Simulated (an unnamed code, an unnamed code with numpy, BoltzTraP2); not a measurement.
# Ca2TeSe (invented, CuAu-ordered zincblende type): band edges, effective masses and transport, part 2 of 3

Wanted: the gap, valleys, effective masses and constant-relaxation-time transport of Ca2TeSe (invented, CuAu-ordered zincblende type).

unnamed code; DFT PBEsol, scalar-relativistic, plane waves, PAW.

So far, gap on the ground-state mesh (eV): step 2 (a first look on a coarse mesh) 2.69; step 3 (rough relaxation) 2.37; step 4 (relaxation) 2.37; step 5 (tight relaxation) 2.41; step 7 (effective masses) 2.41.

## Step 8: Boltzmann transport at constant relaxation time

Boltzmann transport with one relaxation time: doping only moves the chemical potential, and τ drops out of the Seebeck and Hall coefficients.

This step: DFT PBEsol, scalar-relativistic, plane waves, PAW (unnamed code with numpy post-processing).

This step gave:

```
hole density-of-states mass at 300 K     : 7.54 m_e, all valleys
electron density-of-states mass at 300 K : 0.435 m_e, all valleys; rough where light
gap used                                 : 2.410 eV
```

Rigid bands, constant relaxation time; rows that the mesh does not resolve are left out; y agrees with x. Transport, by row, the first 40 of 48 rows:

```
T (K)  doping (cm^-3, + holes)  mu - E_VBM (eV)  S x (uV/K)  S z (uV/K)  sigma/tau x (1/(Ω m s))  sigma/tau z (1/(Ω m s))  kappa_e/tau x (W/(m K s))  kappa_e/tau z (W/(m K s))  S² sigma/tau x (W/(m K² s))  S² sigma/tau z (W/(m K² s))  R_H, B along z (cm³/C)  Lorenz number (1e-8 V²/K²)  conductivity mass (m_e)  minority/majority carriers  mean S with tau ~ 1/DOS (uV/K)
  300                 -1.00e21            2.817       -39.4       -40.1                  2.35e19                  4.24e19                    1.70e14                    3.10e14                      3.64e10                      6.81e10                -0.00573                        2.42                    0.946                    2.50e-48                            -7.8
  300                 -3.00e20            2.679         -54       -54.6                  9.54e18                  1.74e19                    7.32e13                    1.31e14                      2.78e10                      5.17e10                 -0.0212                        2.54                    0.696                    1.70e-45                            22.8
  300                 -1.00e20            2.568       -64.3       -69.2                  4.17e18                  7.18e18                    2.96e13                    5.12e13                      1.73e10                      3.44e10                 -0.0631                        2.37                    0.545                    3.80e-43                           -23.2
  300                 -3.00e19             2.48      -120.5      -125.6                  1.45e18                  2.35e18                    8.98e12                    1.50e13                      2.10e10                      3.71e10                  -0.209                        2.09                    0.483                    3.80e-41                           -77.1
  300                 -1.00e19             2.43      -195.6      -200.6                  5.10e17                  8.09e17                    2.94e12                    4.82e12                      1.95e10                      3.26e10                  -0.628                        1.95                    0.462                    7.80e-40                          -146.9
  300                 -3.00e18            2.391      -291.2      -296.1                  1.56e17                  2.46e17                    8.67e11                    1.42e12                      1.33e10                      2.15e10                   -2.09                        1.88                    0.454                    1.20e-38                          -239.7
  300                 -1.00e18             2.36      -383.4      -388.3                  5.25e16                  8.22e16                    2.87e11                    4.69e11                       7.71e9                      1.24e10                   -6.28                        1.86                    0.452                    1.20e-37                            -331
  300                 -1.00e17              2.3      -580.7      -585.5                  5.26e15                  8.24e15                    2.87e10                    4.68e10                       1.77e9                       2.82e9                   -62.8                        1.85                    0.451                    1.20e-35                          -527.8
  300                  1.00e17           0.2212       946.2       894.4                  1.75e15                  7.63e13                     7.76e9                     3.34e8                       1.56e9                     61000000                    19.6                        1.48                     2.37                    1.20e-35                           910.6
  300                  1.00e18           0.1617       747.7         696                  1.75e16                  7.63e14                    7.76e10                     3.34e9                       9.77e9                       3.70e8                    1.96                        1.48                     2.37                    1.20e-37                           712.2
  300                  3.00e18           0.1332       653.1       601.4                  5.24e16                  2.29e15                    2.33e11                    1.00e10                      2.24e10                       8.27e8                   0.654                        1.48                     2.37                    1.30e-38                           617.5
  300                  1.00e19            0.102       549.4       497.8                  1.75e17                  7.60e15                    7.76e11                    3.34e10                      5.28e10                       1.88e9                   0.196                        1.48                     2.37                    1.20e-39                             514
  300                  3.00e19           0.0732       454.9       403.5                  5.24e17                  2.26e16                    2.33e12                    1.00e11                      1.08e11                       3.68e9                  0.0651                        1.48                     2.37                    1.30e-40                           419.8
  300                  1.00e20           0.0409       351.6       301.3                  1.75e18                  7.33e16                    7.79e12                    3.36e11                      2.16e11                       6.66e9                  0.0193                        1.49                     2.37                    1.10e-41                           317.8
  300                  3.00e20           0.0092       258.2       211.2                  5.22e18                  2.04e17                    2.35e13                    1.02e12                      3.48e11                       9.10e9                 0.00623                         1.5                     2.38                    1.10e-42                           227.5
  300                  1.00e21          -0.0336       158.4       125.9                  1.71e19                  5.46e17                    7.98e13                    3.48e12                      4.30e11                       8.65e9                 0.00166                        1.56                     2.43                    6.40e-44                           135.8
  600                 -1.00e21            2.802         -77       -78.7                  2.28e19                  4.15e19                    3.27e14                    5.97e14                      1.35e11                      2.57e11                -0.00547                        2.39                    0.971                    4.20e-24                              -6
  600                 -3.00e20            2.651      -105.2      -107.6                  9.01e18                  1.62e19                    1.38e14                    2.46e14                      9.97e10                      1.88e11                 -0.0215                        2.54                     0.74                    2.50e-22                            -0.2
  600                 -1.00e20            2.539      -138.7      -144.8                  3.74e18                  6.51e18                    5.50e13                    9.58e13                      7.21e10                      1.37e11                 -0.0652                        2.45                    0.604                    6.70e-21                             -56
  600                 -3.00e19            2.442      -210.3      -217.8                  1.27e18                  2.14e18                    1.68e13                    2.90e13                      5.62e10                      1.01e11                  -0.216                        2.23                    0.543                    1.40e-19                          -138.3
  600                 -1.00e19            2.373      -294.5      -302.2                  4.41e17                  7.32e17                    5.57e12                    9.59e12                      3.82e10                      6.68e10                  -0.647                        2.14                    0.524                    1.70e-18                          -224.4
  600                 -3.00e18            2.306      -394.4      -402.2                  1.34e17                  2.22e17                    1.66e12                    2.86e12                      2.09e10                      3.59e10                   -2.15                        2.11                    0.517                    2.00e-17                          -324.7
  600                 -1.00e18            2.248        -488      -495.7                  4.50e16                  7.41e16                    5.54e11                    9.53e11                      1.07e10                      1.82e10                   -6.46                        2.09                    0.515                    1.90e-16                          -418.3
  600                 -1.00e17            2.128      -685.9      -693.7                  4.50e15                  7.42e15                    5.54e10                    9.52e10                       2.12e9                       3.57e9                   -64.6                        2.09                    0.515                    1.90e-14                          -616.3
  600                  1.00e17           0.4942       997.8        1046                  1.51e15                  5.88e13                     8.93e9                     1.29e9                       1.51e9                     64400000                    15.6                        1.03                     2.74                    1.90e-14                           985.2
  600                  1.00e18           0.3751       799.4       848.1                  1.51e16                  5.88e14                    8.93e10                    1.29e10                       9.67e9                       4.23e8                    1.56                        1.03                     2.74                    1.90e-16                           786.8
  600                  3.00e18           0.3183       704.7       753.4                  4.54e16                  1.76e15                    2.68e11                    3.87e10                      2.25e10                       1.00e9                    0.52                        1.03                     2.74                    2.10e-17                           692.2
  600                  1.00e19            0.256       600.9       649.9                  1.51e17                  5.88e15                    8.93e11                    1.29e11                      5.46e10                       2.48e9                   0.156                        1.03                     2.74                    1.90e-18                           588.4
  600                  3.00e19           0.1989       506.2       555.7                  4.54e17                  1.76e16                    2.68e12                    3.87e11                      1.16e11                       5.43e9                  0.0519                        1.04                     2.74                    2.10e-19                           493.9
  600                  1.00e20           0.1357       402.4       453.8                  1.51e18                  5.84e16                    8.93e12                    1.29e12                      2.44e11                      1.20e10                  0.0155                        1.04                     2.75                    1.80e-20                           390.4
  600                  3.00e20           0.0762       307.4       364.4                  4.48e18                  1.73e17                    2.68e13                    3.90e12                      4.24e11                      2.29e10                 0.00506                        1.05                     2.77                    1.90e-21                           296.7
  600                  1.00e21           0.0044       202.5       278.5                  1.45e19                  5.59e17                    8.89e13                    1.33e13                      5.93e11                      4.34e10                 0.00142                        1.08                     2.86                    1.40e-22                           195.7
  900                 -1.00e21            2.777      -111.3      -111.7                  2.19e19                  3.99e19                    4.62e14                    8.14e14                      2.71e11                      4.98e11                -0.00516                        2.31                     1.01                    6.90e-16                           -12.3
  900                 -3.00e20            2.611      -155.1        -158                  8.29e18                  1.49e19                    1.86e14                    3.28e14                      2.00e11                      3.72e11                 -0.0212                        2.47                    0.805                    1.90e-14                           -34.3
  900                 -1.00e20            2.489      -208.6      -214.3                  3.24e18                  5.70e18                    7.27e13                    1.27e14                      1.41e11                      2.62e11                 -0.0666                        2.48                    0.693                    2.80e-13                           -99.8
  900                 -3.00e19            2.375      -291.1      -298.1                  1.06e18                  1.83e18                    2.30e13                    4.00e13                      8.99e10                      1.63e11                  -0.224                        2.42                    0.641                    4.10e-12                          -190.5
  900                 -1.00e19            2.283      -378.7      -386.2                  3.64e17                  6.25e17                    7.79e12                    1.35e13                      5.22e10                      9.32e10                  -0.672                        2.39                    0.625                    4.00e-11                          -280.8
  900                 -3.00e18            2.187      -479.9      -487.5                  1.10e17                  1.89e17                    2.35e12                    4.07e12                      2.54e10                      4.49e10                   -2.24                        2.38                    0.619                    4.60e-10                          -382.9
  900                 -1.00e18            2.101      -573.8      -581.5                  3.69e16                  6.31e16                    7.83e11                    1.36e12                      1.22e10                      2.13e10                   -6.72                        2.37                    0.617                     4.20e-9                          -477.1
  900                 -1.00e17            1.922      -771.9      -779.6                  3.70e15                  6.32e15                    7.84e10                    1.36e11                       2.20e9                       3.84e9                   -67.2                        2.37                    0.617                     4.20e-7                          -675.3
```

Mean of the diagonal. Table of Seebeck coefficient by p-type doping:

```
p-type doping (cm^-3)  300 K (μV/K)  600 K (μV/K)  900 K (μV/K)
               1.0e17           929          1014          1069
               1.0e18           730           816           870
               3.0e18           636           721           776
               1.0e19           532           617           672
               3.0e19           438           523           577
               1.0e20           335           420           474
               3.0e20           242           326           379
               1.0e21           148           228           277
```

The density of states has structure finer than the step of the table below, so its rows give means over 0.2 eV, whole bins alone (the curve runs from -1.5 to 3.9 eV). Peaks (eV: height): -0.82: 9.57, -0.36: 20.2, -0.12: 8.55.

The density of states by energy, zero at the valence-band maximum; means over each step:

```
energy (eV)  density of states (states/eV/cell)
       -1.4                                7.54
       -1.2                                3.87
       -1.0                                4.92
       -0.8                                6.07
       -0.6                                7.50
       -0.4                                13.2
       -0.2                                5.95
        0.0                                2.32
        0.2                                   0
        0.4                                   0
        0.6                                   0
        0.8                                   0
        1.0                                   0
        1.2                                   0
        1.4                                   0
        1.6                                   0
        1.8                                   0
        2.0                                   0
        2.2                                   0
        2.4                              0.0284
        2.6                               0.233
        2.8                                1.01
        3.0                                2.13
        3.2                                2.49
        3.4                                2.71
        3.6                                2.67
        3.8                                2.67
```

Settings: bands on 12×12×10 points, 1096 star functions (5 a point), sums on 72×72×55; no shift of the gap.

The thermal density-of-states mass of electrons, 0.43 mₑ, agrees with 0.42 mₑ from the curvature and the valley count.

Wall times in the study that this comes from, which may hold more runs than are used here (unnamed code, PBEsol, Ca2TeSe, 4 atoms, cutoff 420 eV), all on 2 threads of Arm Neoverse V2, shared host:

| run | k-mesh | dense mesh | runs | wall time |
| --- | --- | --- | --- | --- |
| SCF | 4×4×4 | – | 1 | 4.2 s |
| cell relaxation | 4×4×4 | – | 1 | 23 s |
| cell relaxation | 6×6×4 | – | 3 | 22 to 47 s each |
| SCF, dense-mesh levels and bands, from a saved state | 6×6×4 | 12×12×10 | 1 | 52 s |
| SCF and states at listed k-points, from a saved state | 6×6×4 | – | 1 | 56 s |

[end of part 2 of 3]

[Launcher and loader lines and one remark on files are left out of these logs.]

[Logs are printed without paths, hosts, clocks, repeated set-up lines and the standing remarks that a program may print on its own settings, such as how far it seeks lower states.]

[Hosts, paths, dates, database ids (printed as entryN), source tags and the programs' standing remarks are cut or masked in the printed files.]
